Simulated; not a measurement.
# A ladder of settings on random alloy of the zinc-blende GaP-GaAs line, x = 0.125 (64 atoms), part 2 of 3

Aim: see how far forces, energy, pressure and gap of random alloy of the zinc-blende GaP-GaAs line, x = 0.125 (64 atoms) move when the settings change, and what each change costs. A setting counts as converged where the r.m.s. difference of forces stays under 1 % of the r.m.s. force.

Kohn-Sham DFT, PBE, PAW (set soft_2), plane waves.

The cell: 32 Ga, 28 P and 4 As. The host structure and its lattice constant were typed by rule, without a check against the phase diagram. Sampling is at Γ alone, for a cell whose shortest periodic width is 11 Å.

So far. Step 3 (Functional BLYP): Forces differ from the reference by 5.4 meV/Å r.m.s., 1.7 % of their size; the pressure by +3.5 GPa and the gap by -0.14 eV. Step 4 (Support functions medium): Forces differ from the reference by 0.24 meV/Å r.m.s., 0.077 % of their size, well within a tolerance of 1 %; the energy by -1.2 meV/atom. It took 3.2 min and 15 cycles; the reference's time can't be set against it, since the two runs asked for unlike analyses.

## 5. Functional HSE06

HSE06 mixes in a quarter of exact exchange at short range, which counters self-interaction, at a higher cost.

This step: Kohn-Sham DFT, HSE06, PAW (set soft_2), plane waves.

File input.yaml:

```yaml
crystal:
  lattice:
    - [11.08, 0.0, 0.0]
    - [0.0, 11.08, 0.0]
    - [0.0, 0.0, 11.08]
  atoms:
    [... the 64 atom lines of step 2 ...]
kpoints:
  mp_grid: { grid: [1, 1, 1] }
hamiltonian:
  xc: hse06
scf:
  occupations: { method: fermi_dirac, width: 0.05 }
output:
  forces: true
  stress: true
  populations: true
  dos:
    method: { smearing: { sigma: 0.1 } }
    de: 0.1
    projected: { site_lists: { As: [As], Ga: [Ga], P: [P] } }
  eigenvalues: true
```

Launch:

```bash
$ dft run input.yaml --threads 4 --pin off --max-ram 8192MiB --backend cpu --events-out ev --progress --plain --runs-dir out
```

Numbers of over 12 decimals in the logs are rounded to 6 here.

Log:

```text
Warning: output.stress: scf.convergence.dr2_threshold = 1e-7 eV (the SCF's general default) is looser than the 1.6e-9 eV advised for a printed stress (1e-10 eV for each atom of the cell: 64, of which 16 are counted). What an SCF threshold leaves in a stress goes as its square root, and in the free energy as the threshold itself, and one threshold admits the most on a small cell: [...]
Warning: output.stress: scf.exx.energy_threshold = 1e-6 eV is looser than the 1.6e-7 eV advised for a stress under a hybrid functional (1e-8 eV for each atom of the cell: 64, of which 16 are counted). Every SCF of the exchange loop can meet its threshold on dr2 while the loop round them stops early: [...]
exact exchange: scf.exx.singularity resolves to wigner_seitz, which cuts the screened interaction at the faces of the exchange supercell's Wigner-Seitz cell, so that each pair interacts once, at the shortest of its separations (the periodic images that this leaves out come, [...]
[...]
Crystal: 64 atoms, lattice volume = 1360.252 Å³
Basis set: ecut = 420 eV, 26745 PW (Γ), exchange–correlation on 150×150×150 points (8 copies of the dense FFT grid, shifted against one another)
Bands: 372, of which v1, the nominal top of the filled ones, is band 308 counted from 1 (307 counted from 0)
Symmetry: 1 space group operations
[...]
k-points: 1
[...]
SCF iter   1: F=—  HF=-161661.148503 eV  |F-HF|=—  |Δ(HF+E_count)|=         —  Δρ=1.52e-3  dr2=1.95e-2  ethr=1.77e-3  ⟨swp⟩=7.0  Hψ=1559  notcnv=0
[...]
SCF iter   5: F=-161661.166041 eV  HF=-161661.166084 eV  |F-HF|=4.31e-5  |Δ(HF+E_count)|=   8.09e-6  Δρ=6.71e-5  dr2=9.51e-5  ethr=1.39e-7  ⟨swp⟩=4.0  Hψ=748  notcnv=0  defer=6
SCF 1 stopped early in 5 iterations: F = -161661.166041 eV  dr2 = 9.51e-5
[...]
Exchange kernel: α = 0.2500, screened, ω = 0.2079 Å⁻¹, Wigner–Seitz truncation, v(0) = 951.0008 eV·Å³, q-mesh 1×1×1, nearest image of the exchange supercell L = 11.08 Å, pair-density grid 48×48×48, without the augmentation charges, whose exchange is taken in its separable form (sized by the pseudopotential files, [...]
Frozen-core exchange: fock
SCF iter   1: F=—  HF=-161698.314643 eV  |F-HF|=—  |Δ(HF+E_count)|=         —  Δρ=1.27e-2  dr2=8.83e-1  ethr=1.54e-7  ⟨swp⟩=20.0  Hψ=2367  notcnv=0
[...]
iter 8 solved again at ethr=1.18e-9 eV; its pass at ethr=3.06e-8 eV (dr2=7.24e-6 eV) is discarded
SCF iter   8: F=-161698.093357 eV  HF=-161698.093362 eV  |F-HF|=5.01e-6  |Δ(HF+E_count)|=   2.69e-4  Δρ=2.57e-5  dr2=1.10e-5  ethr=1.18e-9  ⟨swp⟩=5.0  Hψ=1882  notcnv=0  defer=2
SCF 2 stopped early in 8 iterations: F = -161698.093357 eV  dr2 = 1.10e-5
  Residual-converged pass: ⟨swp⟩=3.0  Hψ=802  notcnv=0  max |occ|·‖R‖ = 5.8e-6 eV (tolerance 6.7e-6 eV)  dr2=1.10e-5  dr2_onsite=1.32e-6  max |Δocc| = 1.4e-17
hybrid outer 1: dexx = +2.929e-1 eV, tail = 7.94e-4 eV
[...]
Frozen-core exchange: fock
SCF iter   1: F=—  HF=-161698.087416 eV  |F-HF|=—  |Δ(HF+E_count)|=         —  Δρ=5.14e-5  dr2=6.26e-5  ethr=6.45e-7  ⟨swp⟩=17.0  Hψ=943  notcnv=0
[...]
SCF iter   6: F=—  HF=-161698.087442 eV  |F-HF|=—  |Δ(HF+E_count)|=   6.81e-7  Δρ=1.98e-6  dr2=1.43e-7  ethr=2.06e-11  ⟨swp⟩=5.0  Hψ=1226  notcnv=0  defer=6
SCF iter   7: F=-161698.087442 eV  HF=-161698.087442 eV  |F-HF|=3.09e-9  |Δ(HF+E_count)|=   3.41e-8  Δρ=3.99e-7  dr2=8.37e-9  ethr=2.06e-11  ⟨swp⟩=4.0  Hψ=781  notcnv=0  defer=6
SCF 3 converged in 7 iterations: F = -161698.087442 eV  dr2 = 8.37e-9
[...]
hybrid outer 2: dexx = +2.893e-5 eV, tail = 3.89e-7 eV, Δε = 2.86e-3 eV (about 7.43e-5 eV left of the loop's levels), ΔF = 5.16e-3 eV/Å (tail 6.26e-4)
[...]
Frozen-core exchange: fock
SCF iter   1: F=—  HF=-161698.087438 eV  |F-HF|=—  |Δ(HF+E_count)|=         —  Δρ=1.40e-6  dr2=2.48e-8  ethr=3.16e-10  ⟨swp⟩=20.0  Hψ=1163  notcnv=6
[...]
SCF iter   2: F=-161698.087438 eV  HF=-161698.087438 eV  |F-HF|=3.35e-9  |Δ(HF+E_count)|=   1.60e-9  Δρ=4.66e-7  dr2=7.70e-9  ethr=7.24e-12 (applied; sched 2.97e-12)  ⟨swp⟩=4.0  Hψ=1020  notcnv=0
SCF 4 converged in 2 iterations: F = -161698.087438 eV  dr2 = 7.70e-9
[...]
hybrid SCF converged: 3 outer / 17 inner (+5 warm-up), last move |dexx| = 1.48e-8 eV, tail = 1.70e-8 eV
[...]
Free energy (F): -161698.087438 eV
Frozen-core exchange: fock
[...]
Internal energy: -161698.087438 eV  (E = F + TS)
E sigma→0 (E₀):  -161698.087438 eV
Fermi energy:    7.536670 eV
[...]
Σ components = -161698.087438   (vs F -161698.087438, Δ=2.91e-11)
--- Forces (eV/Å), atoms counted from 1 ---
  atom   1  Ga    -0.53695149     0.19930643    -0.07306688
  atom   2  P      0.44587275    -0.20407566     0.42943057
  atom   3  Ga    -0.44116725     0.25865096    -0.29984235
  atom   4  P      0.05372951    -0.13828622     0.50482098
[...]
atom  64  P      0.02259107    -0.13314320    -0.00470494
  max |Σ_I F_I| component: 9.90e-5 eV/Å
--- Stress (GPa, compression-positive) ---
       -1.621113       0.093620      -0.102569
        0.093620      -1.601251       0.094433
       -0.102569       0.094433      -1.612715
  P = ⅓ Tr σ = -1.6117 GPa (-16.117 kbar)
--- Band table (eV) ---
[...]
--- Löwdin populations: 64 sites ---
  site symbol       q [e]
     0     Ga     12.8783
     1      P      5.0736
     2     Ga     12.8783
[...]
63      P      5.0760
  spilling = 0.002461 (of n_electrons = 616.000000)
```

It took 6.2 min on 4 threads of Arm Neoverse V1, shared host; peak memory 4 GiB.

The program notes that the exchange threshold is loose for the stress and the SCF threshold is loose for the stress.

Forces differ from the reference by 14 meV/Å r.m.s., 4.5 % of their size; the pressure by -1.9 GPa and the gap by +0.93 eV. It took 6.2 min and 22 cycles; the reference's time can't be set against it, since the two runs asked for unlike analyses.

The run gave:

- free energy: -161698.0874 eV
- free energy per atom: -2526.5326 eV/atom
- SCF cycles: 22
- pressure: -1.612 GPa
- r.m.s. force component: 0.3178 eV/Å
- longest force: 1.342 eV/Å
- Fermi energy: 7.537 eV
- gap (highest filled to lowest empty level): 2.259 eV
- spilling of the projection: 0.002461

Length of the force by element:

| element | coordination | atoms | mean length of the force (eV/Å) | spread | least | most |
| --- | --- | --- | --- | --- | --- | --- |
| As | all | 4 | 0.399 | 0.159 | 0.240 | 0.653 |
| Ga | all | 32 | 0.535 | 0.298 | 0.138 | 1.34 |
| P | all | 28 | 0.446 | 0.197 | 0.135 | 0.941 |

Löwdin charges by element (they lack the spilled electrons, 0.024 e an atom on average):

| element | coordination | atoms | mean charge (e) | spread | least | most |
| --- | --- | --- | --- | --- | --- | --- |
| As | all | 4 | -0.061 | 0.0025 | -0.0634 | -0.0569 |
| Ga | all | 32 | 0.120 | 0.0035 | 0.113 | 0.126 |
| P | all | 28 | -0.0745 | 0.0044 | -0.0833 | -0.0666 |

States in the cell by windows of 1 eV, zero at the Fermi level; the larger projections on atomic orbitals stand beside the total:

| from (eV) | to (eV) | total | P p | Ga p | Ga s | As p | P s |
| --- | --- | --- | --- | --- | --- | --- | --- |
| -18 | -17 | 2.7 | 0.0 | 0.0 | 0.0 | 0.0 | 0.0 |
| -17 | -15 | 0.0 | 0.0 | 0.0 | 0.0 | 0.0 | 0.0 |
| -15 | -14 | 2.0 | 0.0 | 0.0 | 0.9 | 0.0 | 0.8 |
| -14 | -13 | 13.8 | 0.5 | 3.1 | 3.1 | 0.1 | 4.5 |
| -13 | -12 | 30.2 | 0.9 | 7.2 | 5.3 | 0.2 | 14.7 |
| -12 | -11 | 18.0 | 0.0 | 5.5 | 0.1 | 0.0 | 11.1 |
| -11 | -9 | 0.0 | 0.0 | 0.0 | 0.0 | 0.0 | 0.0 |
| -9 | -8 | 21.3 | 8.4 | 1.6 | 9.4 | 1.5 | 0.2 |
| -8 | -7 | 6.3 | 2.5 | 0.3 | 2.9 | 0.3 | 0.2 |
| -7 | -6 | 22.4 | 8.7 | 2.6 | 7.0 | 1.2 | 2.4 |
| -6 | -5 | 8.5 | 3.7 | 0.5 | 2.2 | 0.5 | 1.4 |
| -5 | -4 | 52.5 | 27.5 | 17.4 | 2.2 | 3.8 | 1.0 |
| -4 | -3 | 11.7 | 6.9 | 3.8 | 0.0 | 0.9 | 0.0 |
| -3 | -2 | 63.3 | 40.7 | 16.4 | 0.0 | 5.4 | 0.0 |
| -2 | -1 | 5.5 | 4.1 | 0.6 | 0.0 | 0.6 | 0.0 |
| -1 | 0 | 0.5 | 0.4 | 0.1 | 0.0 | 0.1 | 0.0 |
| 0 | 1 | 0.0 | 0.0 | 0.0 | 0.0 | 0.0 | 0.0 |
| 1 | 2 | 33.7 | 4.6 | 10.7 | 8.9 | 0.6 | 4.8 |
| 2 | 3 | 23.9 | 4.8 | 8.4 | 5.1 | 0.6 | 2.2 |
| 3 | 4 | 18.4 | 2.9 | 7.5 | 1.8 | 0.4 | 2.1 |
| 4 | 5 | 40.0 | 11.6 | 14.7 | 4.6 | 1.4 | 0.0 |

Between -26 and -18 eV lie 317 more states.

The stored curve holds about 576 of the 616 electrons; the rest, give or take the few that broadening carries across the Fermi level, lie in deeper levels below its range.

The levels nearest the highest filled one (over half full), pooled over k-points and spins:

```csv
level less the highest filled one (eV),occupation
-1.15,2
-1.14,2
-1.11,2
-0.0443,2
-0.0434,2
0,2
2.26,0
2.27,0
2.28,0
2.28,0
2.30,0
2.31,0
```

## 6. Support functions low

With localised support functions most steps grow linearly with size, though the diagonalisation grows faster unless the density matrix is cut; this run measures error and cost at this size.

This step: Kohn-Sham DFT, PBE, PAW (set soft_2), localised support functions (low).

input.yaml, the sections that differ from step 5:

```yaml
hamiltonian:
  xc: pbe
scf:
  occupations: { method: fermi_dirac, width: 0.05 }
  eigensolver: { kind: { support_functions: { accuracy: low } } }
  max_iter: 150
output:
  forces: true
  stress: true
  populations: true
  dos:
    method: { smearing: { sigma: 0.08 } }
    de: 0.1
    projected: { site_lists: { As: [As], Ga: [Ga], P: [P] } }
  eigenvalues: true
# crystal, kpoints: as in step 5
```

Log:

```text
[...]
Crystal: 64 atoms, lattice volume = 1360.252 Å³
Basis set: ecut = 420 eV, 26745 PW (Γ), exchange–correlation on 150×150×150 points (8 copies of the dense FFT grid, shifted against one another)
Bands: 370, of which v1, the nominal top of the filled ones, is band 308 counted from 1 (307 counted from 0)
Symmetry: 1 space group operations
k-points: 1
[...]
SCF iter   1: F=—  HF=-161642.536083 eV  |F-HF|=—  |Δ(HF+E_count)|=         —  Δρ=3.68e-2  dr2=1.49e1  ethr=1.00e-1
[...]
SCF iter  11: F=—  HF=-161661.225383 eV  |F-HF|=—  |Δ(HF+E_count)|=   4.19e-3  Δρ=4.30e-5  dr2=1.29e-5  ethr=3.90e-9  κ⁻¹=8.0e-7(r=7)
SCF iter  12: F=-161661.228643 eV  HF=-161661.228649 eV  |F-HF|=5.71e-6  |Δ(HF+E_count)|=   3.27e-3  Δρ=1.68e-5  dr2=2.67e-6  ethr=2.09e-9
SCF 1 converged in 12 iterations: F = -161661.265284 eV  dr2 = 2.67e-6
[...]
SCF converged after 12 iterations
[...]
Free energy (F): -161661.265284 eV
[...]
Internal energy: -161661.265275 eV  (E = F + TS)
E sigma→0 (E₀):  -161661.265280 eV
Entropy (-TS):   -0.000009 eV (-0.000 meV/atom)
Fermi energy:    7.551029 eV
[...]
Σ components = -161661.265284   (vs F -161661.265284, Δ=0.00e0)
--- Forces (eV/Å), atoms counted from 1 ---
  atom   1  Ga    -0.51447258     0.18710157    -0.07118131
  atom   2  P      0.42304986    -0.19178632     0.40148003
  atom   3  Ga    -0.41617855     0.24396858    -0.28417024
  atom   4  P      0.04844989    -0.12648913     0.46970451
[...]
atom  64  P      0.01398075    -0.11888041    -0.00038671
  max |Σ_I F_I| component: 2.78e-3 eV/Å
--- Stress (GPa, compression-positive) ---
        0.280586       0.092830      -0.103304
        0.092830       0.299667       0.094944
       -0.103304       0.094944       0.288798
  P = ⅓ Tr σ = 0.2897 GPa (2.897 kbar)
--- Band table (eV) ---
[...]
--- Löwdin populations: 64 sites ---
  site symbol       q [e]
     0     Ga     12.9213
     1      P      5.0317
     2     Ga     12.9213
[...]
63      P      5.0342
  spilling = 0.002405 (of n_electrons = 616.000000)
[...]
```

Run time: 2.6 min. Hardware: 4 threads; peak memory 2.7 GiB.

Keys that differ from the reference: support_functions.accuracy = "low" and scf.max_iter = 150.

Forces differ from the reference by 0.28 meV/Å r.m.s., 0.090 % of their size, well within a tolerance of 1 %; the energy by -1.2 meV/atom. It took 2.6 min and 12 cycles; the reference's time can't be set against it, since the two runs asked for unlike analyses. The two runs also began from different starting densities, which bears on cycles and time.

## 7. Cutoff 250 eV

A lower cutoff means fewer plane waves; the question is what that does to the forces. It goes from 420 to 250 eV.

This step: Kohn-Sham DFT, PBE, PAW (set soft_2), plane waves.

input.yaml, the sections that differ from step 6:

```yaml
scf:
  occupations: { method: fermi_dirac, width: 0.05 }
output:
  forces: true
  stress: true
  populations: intrinsic
  dos:
    method: { smearing: { sigma: 0.1 } }
    de: 0.1
    projected: { site_lists: { As: [As], Ga: [Ga], P: [P] } }
  eigenvalues: true
basis:
  ecutwfc: "250 eV"
# crystal, kpoints, hamiltonian: as in step 6
```

Log:

```text
Warning: basis.ecutwfc = 250 eV is below the records' recommended 420 eV, and the density's cutoff is lower with it unless basis.ecutrho_ratio is high enough to keep the records' density cutoff: compare with a run at a higher cutoff
[...]
Crystal: 64 atoms, lattice volume = 1360.252 Å³
Basis set: ecut = 250 eV, 12197 PW (Γ), exchange–correlation on 120×120×120 points (8 copies of the dense FFT grid, shifted against one another)
Bands: 372, of which v1, the nominal top of the filled ones, is band 308 counted from 1 (307 counted from 0)
Symmetry: 1 space group operations
[...]
k-points: 1
[...]
SCF iter   1: F=—  HF=-161618.982152 eV  |F-HF|=—  |Δ(HF+E_count)|=         —  Δρ=7.15e-3  dr2=3.03e-1  ethr=1.77e-3  ⟨swp⟩=7.0  Hψ=1379  notcnv=0  defer=5
[...]
SCF iter   9: F=-161613.341835 eV  HF=-161613.341835 eV  |F-HF|=3.89e-8  |Δ(HF+E_count)|=   5.98e-7  Δρ=1.81e-6  dr2=9.08e-8  ethr=1.62e-11  ⟨swp⟩=12.0  Hψ=1816  notcnv=0
SCF 1 converged in 9 iterations: F = -161613.341835 eV  dr2 = 9.08e-8
[...]
SCF converged after 9 iterations
Free energy (F): -161613.341835 eV
[...]
Internal energy: -161613.341828 eV  (E = F + TS)
E sigma→0 (E₀):  -161613.341832 eV
Entropy (-TS):   -0.000007 eV (-0.000 meV/atom)
Fermi energy:    7.535052 eV
[...]
--- Forces (eV/Å), atoms counted from 1 ---
  atom   1  Ga    -0.51457193     0.18564222    -0.08251395
  atom   2  P      0.43301223    -0.19599539     0.40716078
  atom   3  Ga    -0.41439371     0.24767622    -0.28606515
  atom   4  P      0.04679886    -0.12796570     0.47899395
  atom   5  Ga    -0.10570768     0.13091844    -0.46230780
  atom   6  P      0.32673738     0.20186989     0.29635932
  atom   7  Ga     0.19138153     0.02666792     0.08285012
  atom   8  P     -0.32477410    -0.06124047    -0.12494112
  atom   9  Ga    -0.25412151     0.22137691     0.00708257
  atom  10  P      0.21855708     0.10327694    -0.12806144
  atom  11  Ga     0.44185988    -0.36153698     0.50681146
  atom  12  P      0.10563660     0.16440372    -0.10814421
  atom  13  Ga     0.13884759     0.02435652    -0.26188363
  atom  14  P     -0.03162351     0.18605862     0.07702126
[...]
atom  63  Ga     0.18800548     0.12241085    -0.11646496
  atom  64  P      0.01282020    -0.11752971     0.00070454
  max |Σ_I F_I| component: 7.69e-6 eV/Å
--- Stress (GPa, compression-positive) ---
        1.084461       0.095286      -0.111456
        0.095286       1.099966       0.101020
       -0.111456       0.101020       1.091128
  P = ⅓ Tr σ = 1.0919 GPa (10.919 kbar)
--- Band table (eV) ---
[...]
--- intrinsic populations: 64 sites ---
  site symbol       q [e]
     0     Ga     12.9566
     1      P      5.0433
     2     Ga     12.9565
[...]
63      P      5.0458
  spilling = -0.000000 (of n_electrons = 616.000000)
```

Wall time 12 s (4 threads); peak memory 1 GiB.

The program notes that the cutoff lies under the one recommended for these potentials.

Forces differ from the reference by 22 meV/Å r.m.s., 7.1 % of their size, far over a tolerance of 1 %; the energy by +748 meV/atom, the pressure by +0.81 GPa and the gap by +0.033 eV. The setting is coarser than the default on purpose.

## 8. RPW86 exchange with PBE correlation+rVV10

The model changes to rPW86 exchange with PBE correlation+rVV10: the semilocal functional is swapped along with the treatment of dispersion, so the differences belong to both.

This step: Kohn-Sham DFT, rPW86 exchange with PBE correlation+rVV10, PAW (set soft_2), plane waves.

input.yaml, the sections that differ from step 7:

```yaml
hamiltonian:
  xc: { exchange: rpw86, correlation: pbe }
  dispersion: rvv10
output:
  forces: true
  stress: true
  populations: intrinsic
  dos:
    method: { smearing: { sigma: 0.08 } }
    de: 0.1
    projected: { site_lists: { As: [As], Ga: [Ga], P: [P] } }
  eigenvalues: true
# crystal, kpoints, scf: as in step 7
# basis: removed
```

Log:

```text
[...]
Crystal: 64 atoms, lattice volume = 1360.252 Å³
Basis set: ecut = 420 eV, 26745 PW (Γ), exchange–correlation on 180×180×180 points (8 copies of the dense FFT grid, shifted against one another)
Bands: 372, of which v1, the nominal top of the filled ones, is band 308 counted from 1 (307 counted from 0)
Symmetry: 1 space group operations
[...]
k-points: 1
[...]
rVV10 density: all electrons in the spheres
[...]
SCF iter   1: F=—  HF=-162986.976785 eV  |F-HF|=—  |Δ(HF+E_count)|=         —  Δρ=6.37e-3  dr2=3.04e-1  ethr=1.77e-3  ⟨swp⟩=7.0  Hψ=1408  notcnv=0  defer=12
[...]
SCF iter   8: F=—  HF=-162986.666728 eV  |F-HF|=—  |Δ(HF+E_count)|=   4.36e-7  Δρ=2.68e-6  dr2=1.30e-7  ethr=2.77e-10  ⟨swp⟩=2.0  Hψ=629  notcnv=0  defer=47
SCF iter   9: F=-162986.666728 eV  HF=-162986.666728 eV  |F-HF|=6.85e-8  |Δ(HF+E_count)|=   6.23e-8  Δρ=1.57e-6  dr2=2.41e-8  ethr=1.62e-11  ⟨swp⟩=14.0  Hψ=1873  notcnv=0
SCF 1 converged in 9 iterations: F = -162986.666728 eV  dr2 = 2.41e-8
[...]
SCF converged after 9 iterations
Free energy (F): -162986.666728 eV
[...]
Internal energy: -162986.666690 eV  (E = F + TS)
E sigma→0 (E₀):  -162986.666709 eV
Entropy (-TS):   -0.000038 eV (-0.001 meV/atom)
Fermi energy:    7.495761 eV
[...]
Σ components = -162986.666728   (vs F -162986.666728, Δ=0.00e0)
--- Forces (eV/Å), atoms counted from 1 ---
  atom   1  Ga    -0.51974806     0.18610438    -0.07331196
  atom   2  P      0.42569249    -0.19242162     0.40239270
  atom   3  Ga    -0.41511376     0.24446517    -0.28435915
  atom   4  P      0.04984836    -0.12875737     0.46908443
[...]
atom  64  P      0.01346430    -0.11896692    -0.00016412
  max |Σ_I F_I| component: 3.29e-6 eV/Å
--- Stress (GPa, compression-positive) ---
        0.975803       0.094102      -0.105711
        0.094102       0.995209       0.095989
       -0.105711       0.095989       0.983445
  P = ⅓ Tr σ = 0.9848 GPa (9.848 kbar)
--- Band table (eV) ---
[...]
--- intrinsic populations: 64 sites ---
  site symbol       q [e]
     0     Ga     12.9644
     1      P      5.0351
     2     Ga     12.9647
[...]
63      P      5.0381
  spilling = -0.000000 (of n_electrons = 616.000000)
```

Elapsed: 34 s, on 4 threads; peak memory 2.3 GiB.

Keys that differ from the reference: hamiltonian.dispersion = "rvv10", hamiltonian.xc removed, hamiltonian.xc.correlation = "pbe" and hamiltonian.xc.exchange = "rpw86".

Forces differ from the reference by 10 meV/Å r.m.s., 3.4 % of their size; the pressure by +0.70 GPa and the gap by -0.17 eV. It took 34 s and 9 cycles; the reference's time can't be set against it, since the two runs asked for unlike analyses.

[end of part 2 of 3]

[Logs are printed without paths, hosts, clocks, repeated set-up lines and the standing remarks that a program may print on its own settings, such as how far it seeks lower states.]

[Hosts, paths, dates, database ids (printed as entryN), source tags and the programs' standing remarks are cut or masked in the printed files.]
